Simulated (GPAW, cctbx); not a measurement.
# What do these deviations say about the bonding?

(MgO)2(TiC)2, P4/nmm (no. 129, origin choice 1), a = 3.0288 Å, b = 3.0288 Å, c = 8.8230 Å, α = 90.00°, β = 90.00°, γ = 90.00°.

| atom | mult. | x | y | z |
| --- | --- | --- | --- | --- |
| Ti1 | 2 | 1/2 | 0 | 0.3777 |
| Mg1 | 2 | 1/2 | 0 | 0.8791 |
| O1 | 2 | 0 | 1/2 | 0.8801 |
| C1 | 2 | 0 | 1/2 | 0.3780 |

The cell is a (MgO)2(TiC)2 superlattice along [001] of the rock-salt type, started at the mean lattice constant and relaxed freely, with no substrate.

Absolute values of the static structure factors of the conventional cell from DFT (PBE, GPAW) against free spherical atoms, in electrons:

```csv
hkl,d (Å),free atoms,crystal
001,8.823,10.55,10.76
002,4.412,3.62,3.75
003,2.941,8.33,8.44
101,2.865,13.59,13.52
102,2.497,31.12,29.70
004,2.206,63.58,64.57
110,2.142,62.89,63.49
103,2.110,12.68,12.71
111,2.081,6.64,6.35
112,1.927,2.60,2.65
```

**Question.** Which way does charge move, and which reflections show it best?

Project each element's phase sum on the total phase. |F| rises if density moves to atoms that scatter in phase and falls if it moves to atoms that scatter against it; the rule is for low angles, since changes of shape take over beyond. Where all elements are in phase the terms compete, and the compactness of the donor's and the acceptor's density matters too.

| hkl | Ti in phase | Mg in phase | O in phase | C in phase | change (e) | (%) |
| --- | --- | --- | --- | --- | --- | --- |
| 001 | +1.4 | -1.5 | -1.5 | +1.4 | +0.21 | +2.0 |
| 002 | +0.1 | +0.1 | +0.1 | +0.1 | +0.13 | +3.5 |
| 003 | +1.3 | -1.3 | -1.3 | +1.3 | +0.11 | +1.3 |
| 101 | +1.4 | -1.4 | +1.4 | -1.4 | -0.07 | -0.5 |
| 102 | +2.0 | +2.0 | -2.0 | -2.0 | -1.42 | -4.6 |
| 004 | +2.0 | +2.0 | +2.0 | +2.0 | +0.99 | +1.6 |
| 110 | +2.0 | +2.0 | +2.0 | +2.0 | +0.60 | +0.9 |
| 103 | +1.5 | -1.5 | +1.5 | -1.5 | +0.03 | +0.3 |

Low-angle reflections that set elements apart and change by more than 0.05 e: 001, 003, 101 and 102 (103 hardly moves and tells little). The signs fit a gain of density on O and C and a loss on Ti and Mg. The best witness is 102, -4.6 %, where C enters with -2.0. The real-space density agrees: Voronoi charges Ti +0.39, Mg +0.42, O -0.35, C -0.46 e. The shortest bond, Mg–O, has Δρ = +0.03 e/Å³ at its midpoint, low for a shared bond; with the charge transfer this is a polar contact. Limits: no Hubbard U on Ti.

Run times and hardware (MgTiCO), on shared hosts:

| program | run | level | atoms | k-mesh | cutoff | hardware | wall time |
| --- | --- | --- | --- | --- | --- | --- | --- |
| GPAW | relaxation | PBE | 8 | 7×7×3 | 900 eV | 4 MPI ranks of Arm Neoverse V1 | 6.3 min |
| GPAW | SCF and density | PBE | 8 | 8×8×3 | 550 eV | 4 MPI ranks of Arm Neoverse V1 | 26 s |
| cctbx | structure factors | – | – | – | – | 1 thread of Arm Neoverse V1 | 0.31 s |

Each time is that of one step. Some steps read the files of earlier runs, which need not all be listed here.

[Outputs are excerpts: Python notices, other lines and further rows are left out; steps that failed or that the build refused (PBEsol, TPSS) are not shown.]

[Logs are printed without paths, hosts, clocks, repeated set-up lines and the standing remarks that a program may print on its own settings, such as how far it seeks lower states.]
